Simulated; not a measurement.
# Photoemission of amorphous Ga2O3, part 5 of 7

Aim: make a small model of amorphous Ga2O3 and see how disorder spreads its core levels and valence spectrum.

DFT, LDA, plane-wave PAW, scalar-relativistic; PAW set soft_1.

So far. Step 5 (Dynamics at 300 K): Beyond half the shortest lattice vector, 3.5 Å, g(r) counts periodic images.

## 6. Relaxation

The quenched cell is relaxed to a local minimum.

input.yaml reads:

```yaml
crystal:
  lattice:
    - [7.0631964472, 0.0, 0.0]
    - [0.0, 7.0631964472, 0.0]
    - [0.0, 0.0, 7.0631964472]
  atoms:
    - { symbol: Ga, position: [1.1569845565, 0.8646594372, 0.4859949335] }
    - { symbol: Ga, position: [0.5788562113, 0.341318883, 0.1687858907] }
    - { symbol: Ga, position: [1.1963786984, 0.6686787083, 0.1437251565] }
    - { symbol: Ga, position: [0.2530149042, 1.0120378842, 0.8563483884] }
    - { symbol: Ga, position: [0.8106812119, 0.5957437717, 0.3990499083] }
    - { symbol: Ga, position: [0.3308547994, 0.4948719115, 0.4503152811] }
    - { symbol: Ga, position: [0.5768650515, 0.8420139489, 0.1474028916] }
    - { symbol: Ga, position: [0.887723209, 0.6997511463, 0.8112305729] }
    - { symbol: Ga, position: [0.5256880644, 1.1240955064, 0.5185050769] }
    - { symbol: Ga, position: [0.988947103, 0.3341416791, 0.0714374068] }
    - { symbol: Ga, position: [0.7618328379, 1.1152080763, 0.8396986647] }
    - { symbol: Ga, position: [1.0166437423, 0.2438630745, 0.5228396032] }
    - { symbol: O, position: [0.8080418206, 1.117216993, 0.5917364655] }
    - { symbol: O, position: [0.5572398993, 0.3789386179, 0.4574020473] }
    - { symbol: O, position: [0.7325819815, 1.3237766545, -0.0248259684] }
    - { symbol: O, position: [0.0944508957, 0.8500084766, 0.7278309185] }
    - { symbol: O, position: [0.306798775, 0.4123616136, 0.1785678363] }
    - { symbol: O, position: [0.3646760652, 0.7365489784, 0.3943099581] }
    - { symbol: O, position: [-0.2775962532, 0.6711802765, 0.6245869297] }
    - { symbol: O, position: [0.4886951981, 1.0745405909, 0.7503485009] }
    - { symbol: O, position: [0.1148428239, 0.4623194852, -0.4115810899] }
    - { symbol: O, position: [1.0350887192, 0.5712061511, -0.0361482423] }
    - { symbol: O, position: [1.005791109, 0.7579786747, 0.3086990629] }
    - { symbol: O, position: [0.339593561, 0.8556348841, 0.0384644416] }
    - { symbol: O, position: [0.5761966773, 1.0788230914, 0.252451176] }
    - { symbol: O, position: [1.0561328581, 0.1641228195, 0.8970935551] }
    - { symbol: O, position: [0.8966415482, 0.3571503806, 0.3125066319] }
    - { symbol: O, position: [0.7610411393, 0.8882030666, -0.0489644249] }
    - { symbol: O, position: [1.2253428978, 1.1134738401, 0.474475777] }
    - { symbol: O, position: [0.6461774888, 0.6059751185, 0.1975273629] }
kpoints:
  mp_grid: { grid: [2, 2, 2] }
scf:
  occupations: { method: fermi_dirac, width: 0.03 }
  n_extra_bands: 23
hamiltonian:
  xc: lda
  pseudopotentials: { kind: paw, paw: { folder: soft_1 }, xc_functional: pbe }
output:
  forces: true
relax:
  f_tol: 0.05
  max_steps: 60
```

Command:

```sh
$ dft run input.yaml --threads 8 --pin off --max-ram 23552MiB --backend cpu --events-out ev --progress --plain --runs-dir out
```

Numbers of over 12 decimals in the logs are rounded to 6 here.

Output:

```text
[...]
Crystal: 30 atoms, lattice volume = 352.374 Å³
Basis set: ecut = 420 eV, 6931 PW (Γ)
Bands: 155, of which v1, the nominal top of the filled ones, is band 132 counted from 1 (131 counted from 0)
Symmetry: 1 space group operations
[...]
k-points: 8
[...]
SCF iter   1: F=—  HF=-54492.629658 eV  |F-HF|=—  |Δ(HF+E_count)|=         —  Δρ=1.09e-1  dr2=2.24e1  ethr=3.10e-3  ⟨swp⟩=6.0  Hψ=4199  notcnv=0  defer=27
[...]
SCF iter   9: F=-54484.510283 eV  HF=-54484.510295 eV  |F-HF|=1.18e-5  |Δ(HF+E_count)|=   9.98e-5  Δρ=9.49e-5  dr2=3.09e-5  ethr=2.37e-8  ⟨swp⟩=2.0  Hψ=4398  notcnv=0
SCF 1 converged in 9 iterations: F = -54484.510283 eV  dr2 = 3.09e-5
[...]
relax step   1: F+E_penalty+E_count = -54484.51028302 eV  Δ(F+E_penalty+E_count) = +0.000e0 eV  max|allowed force component| = 3.864e0 eV/Å  Δτ_max = 0.0000 Å  (9 SCF iters, dr2 threshold 6.25e-5 eV, accepted)
[...]
SCF iter   6: F=-54485.300324 eV  HF=-54485.300323 eV  |F-HF|=1.05e-6  |Δ(HF+E_count)|=   6.80e-5  Δρ=6.23e-5  dr2=2.01e-5  ethr=3.79e-8  ⟨swp⟩=2.0  Hψ=4445  notcnv=0
SCF 2 converged in 6 iterations: F = -54485.300324 eV  dr2 = 2.01e-5
relax step   2: F+E_penalty+E_count = -54485.30032397 eV  Δ(F+E_penalty+E_count) = -7.900e-1 eV  max|allowed force component| = 2.334e0 eV/Å  Δτ_max = 0.0846 Å  (6 SCF iters, dr2 threshold 1.00e-4 eV, accepted)
[...]
SCF iter   7: F=-54485.663164 eV  HF=-54485.663182 eV  |F-HF|=1.80e-5  |Δ(HF+E_count)|=   2.24e-5  Δρ=9.44e-5  dr2=2.86e-5  ethr=2.96e-8  ⟨swp⟩=4.0  Hψ=3765  notcnv=0
SCF 3 converged in 7 iterations: F = -54485.663164 eV  dr2 = 2.86e-5
relax step   3: F+E_penalty+E_count = -54485.66316354 eV  Δ(F+E_penalty+E_count) = -3.628e-1 eV  max|allowed force component| = 4.225e-1 eV/Å  Δτ_max = 0.1581 Å  (7 SCF iters, dr2 threshold 1.00e-4 eV, accepted)
[...]
relax step   4: F+E_penalty+E_count = -54485.68357793 eV  Δ(F+E_penalty+E_count) = -2.041e-2 eV  max|allowed force component| = 1.544e-1 eV/Å  Δτ_max = 0.1787 Å  (7 SCF iters, dr2 threshold 1.12e-5 eV, accepted)
[...]
relax step   5: F+E_penalty+E_count = -54485.70785372 eV  Δ(F+E_penalty+E_count) = -2.428e-2 eV  max|allowed force component| = 6.628e-2 eV/Å  Δτ_max = 0.1113 Å  (9 SCF iters, accepted)
SCF iter   1: F=—  HF=-54485.711184 eV  |F-HF|=—  |Δ(HF+E_count)|=         —  Δρ=2.09e-3  dr2=5.08e-3  ethr=2.00e-5  ⟨swp⟩=2.2  Hψ=2599  notcnv=0  defer=139
[...]
SCF iter   7: F=-54485.709743 eV  HF=-54485.709743 eV  |F-HF|=1.29e-8  |Δ(HF+E_count)|=   1.17e-7  Δρ=2.87e-6  dr2=4.89e-8  ethr=3.79e-11  ⟨swp⟩=3.0  Hψ=5208  notcnv=0
SCF 6 converged in 7 iterations: F = -54485.709743 eV  dr2 = 4.89e-8
relax step   6: F+E_penalty+E_count = -54485.70974322 eV  Δ(F+E_penalty+E_count) = -1.890e-3 eV  max|allowed force component| = 1.255e-2 eV/Å  Δτ_max = 0.0166 Å  (7 SCF iters, accepted)
SCF converged after 7 iterations
Free energy (F): -54485.709743 eV
[...]
Internal energy: -54485.709743 eV  (E = F + TS)
E sigma→0 (E₀):  -54485.709743 eV
Fermi energy:    7.331931 eV
[...]
--- Forces (eV/Å), atoms counted from 1 ---
  atom   1  Ga     0.00094544     0.00116703     0.00337400
  atom   2  Ga    -0.00569299     0.00191436    -0.00362280
  atom   3  Ga     0.00084465    -0.00405772    -0.01018491
  atom   4  Ga    -0.00108767     0.00029799     0.01006333
  atom   5  Ga    -0.00046405    -0.00723177    -0.01071031
  atom   6  Ga     0.00282946    -0.00025825    -0.01012160
  atom   7  Ga    -0.00290646    -0.00678669    -0.00291012
  atom   8  Ga     0.00934337    -0.00223530     0.00853719
  atom   9  Ga    -0.00379397    -0.00006112     0.00008979
  atom  10  Ga    -0.00321544    -0.00226872    -0.00503583
  atom  11  Ga     0.00200950     0.00403850     0.00218307
  atom  12  Ga     0.00225036    -0.00094126    -0.00100816
  atom  13  O     -0.00445935    -0.00465429     0.00200457
  atom  14  O     -0.01065646     0.00408773     0.00439282
  atom  15  O      0.00134520    -0.00323471    -0.00214326
  atom  16  O     -0.00713393    -0.00408969     0.00213961
  atom  17  O      0.00034277     0.00138664     0.00782697
  atom  18  O      0.00578919    -0.00070859     0.01255048
  atom  19  O     -0.00776579     0.00503852    -0.00417672
  atom  20  O      0.00348929    -0.00108707    -0.01145368
  atom  21  O      0.00985914     0.00254118    -0.01131210
  atom  22  O      0.00196386    -0.00061104     0.00444901
  atom  23  O      0.00386970    -0.00205992    -0.00162615
  atom  24  O      0.00250322    -0.00049109     0.00626560
  atom  25  O     -0.00837328     0.00138535     0.01073693
  atom  26  O     -0.00145211     0.00084995    -0.00386095
  atom  27  O      0.00299239     0.00289700     0.00430157
  atom  28  O      0.00379553     0.00512357    -0.00575441
  atom  29  O      0.00222004     0.00539722    -0.00106148
  atom  30  O      0.00062120     0.00459679     0.00598674
  max |Σ_I F_I| component: 8.08e-5 eV/Å
--- Relaxed structure (6 steps of the walk, 6 accepted, 0 SCFs on fresh bases) ---
  F+E_penalty+E_count = -54485.70974322 eV   max|allowed force component| = 1.255e-2 eV/Å
  atoms:
    - { symbol: Ga, position: [1.156319, 0.875095, 0.471214] }
    - { symbol: Ga, position: [0.556713, 0.352054, 0.181967] }
    - { symbol: Ga, position: [1.199013, 0.666350, 0.141139] }
    - { symbol: Ga, position: [0.253241, 1.008942, 0.852181] }
    - { symbol: Ga, position: [0.824127, 0.594476, 0.391204] }
    - { symbol: Ga, position: [0.332880, 0.500551, 0.470176] }
    - { symbol: Ga, position: [0.579804, 0.844526, 0.138961] }
    - { symbol: Ga, position: [0.899292, 0.707301, 0.803717] }
    - { symbol: Ga, position: [0.531851, 1.117825, 0.505332] }
    - { symbol: Ga, position: [0.979409, 0.337304, 0.065713] }
    - { symbol: Ga, position: [0.742626, 1.101083, 0.840086] }
    - { symbol: Ga, position: [1.013849, 0.254091, 0.534250] }
    - { symbol: O, position: [0.806614, 1.110231, 0.591712] }
    - { symbol: O, position: [0.550485, 0.372276, 0.459105] }
    - { symbol: O, position: [0.720185, 1.313173, -0.018724] }
    - { symbol: O, position: [0.107534, 0.842382, 0.717722] }
    - { symbol: O, position: [0.294356, 0.423402, 0.191811] }
    - { symbol: O, position: [0.365686, 0.745817, 0.392489] }
    - { symbol: O, position: [-0.257988, 0.658395, 0.617768] }
    - { symbol: O, position: [0.481035, 1.079600, 0.755783] }
    - { symbol: O, position: [0.120477, 0.476448, -0.395113] }
    - { symbol: O, position: [1.028092, 0.569272, -0.026499] }
    - { symbol: O, position: [1.003402, 0.767408, 0.297041] }
    - { symbol: O, position: [0.343944, 0.841914, 0.026576] }
    - { symbol: O, position: [0.570079, 1.075521, 0.253440] }
    - { symbol: O, position: [1.054273, 0.160755, 0.901983] }
    - { symbol: O, position: [0.911262, 0.355048, 0.312422] }
    - { symbol: O, position: [0.766272, 0.877431, -0.042658] }
    - { symbol: O, position: [1.228478, 1.119335, 0.472283] }
    - { symbol: O, position: [0.652898, 0.607839, 0.196733] }
```

Run time: 23 s. Hardware: 8 threads of Arm Neoverse V1, shared host; peak memory 2.1 GiB.

Step by step:

```csv
step,energy less that of the first step (eV),largest force component (eV/Å)
1,0.0000,3.8645
2,-0.7900,2.3340
3,-1.1529,0.4225
4,-1.1733,0.1544
5,-1.1976,0.0663
6,-1.1995,0.0126
```

The atoms that moved most (Å):

```csv
atom,dx,dy,dz,length
Ga2,-0.156,0.076,0.093,0.197
O19,0.139,-0.090,-0.048,0.172
Ga11,-0.136,-0.100,0.003,0.168
O21,0.040,0.100,0.116,0.158
O17,-0.088,0.078,0.094,0.150
Ga6,0.014,0.040,0.140,0.147
O24,0.031,-0.097,-0.084,0.132
O16,0.092,-0.054,-0.071,0.129
```

This step gave:

```
free energy       : -54485.7097 eV
Fermi energy      : 7.332 eV
gap by band count : 2.283 eV
```

The relaxation ends 40 meV an atom lower, with a largest force component of 0.013 eV/Å.

[end of part 5 of 7]

[Logs are printed without paths, hosts, clocks, repeated set-up lines and the standing remarks that a program may print on its own settings, such as how far it seeks lower states.]

[Hosts, paths, dates, database ids (printed as entryN), source tags and the programs' standing remarks are cut or masked in the printed files.]

[Maps of the electrostatic potential energy from the program leave out the sawtooth potential of an applied field or a dipole correction, so their vacuum need not be flat; work functions include it.]
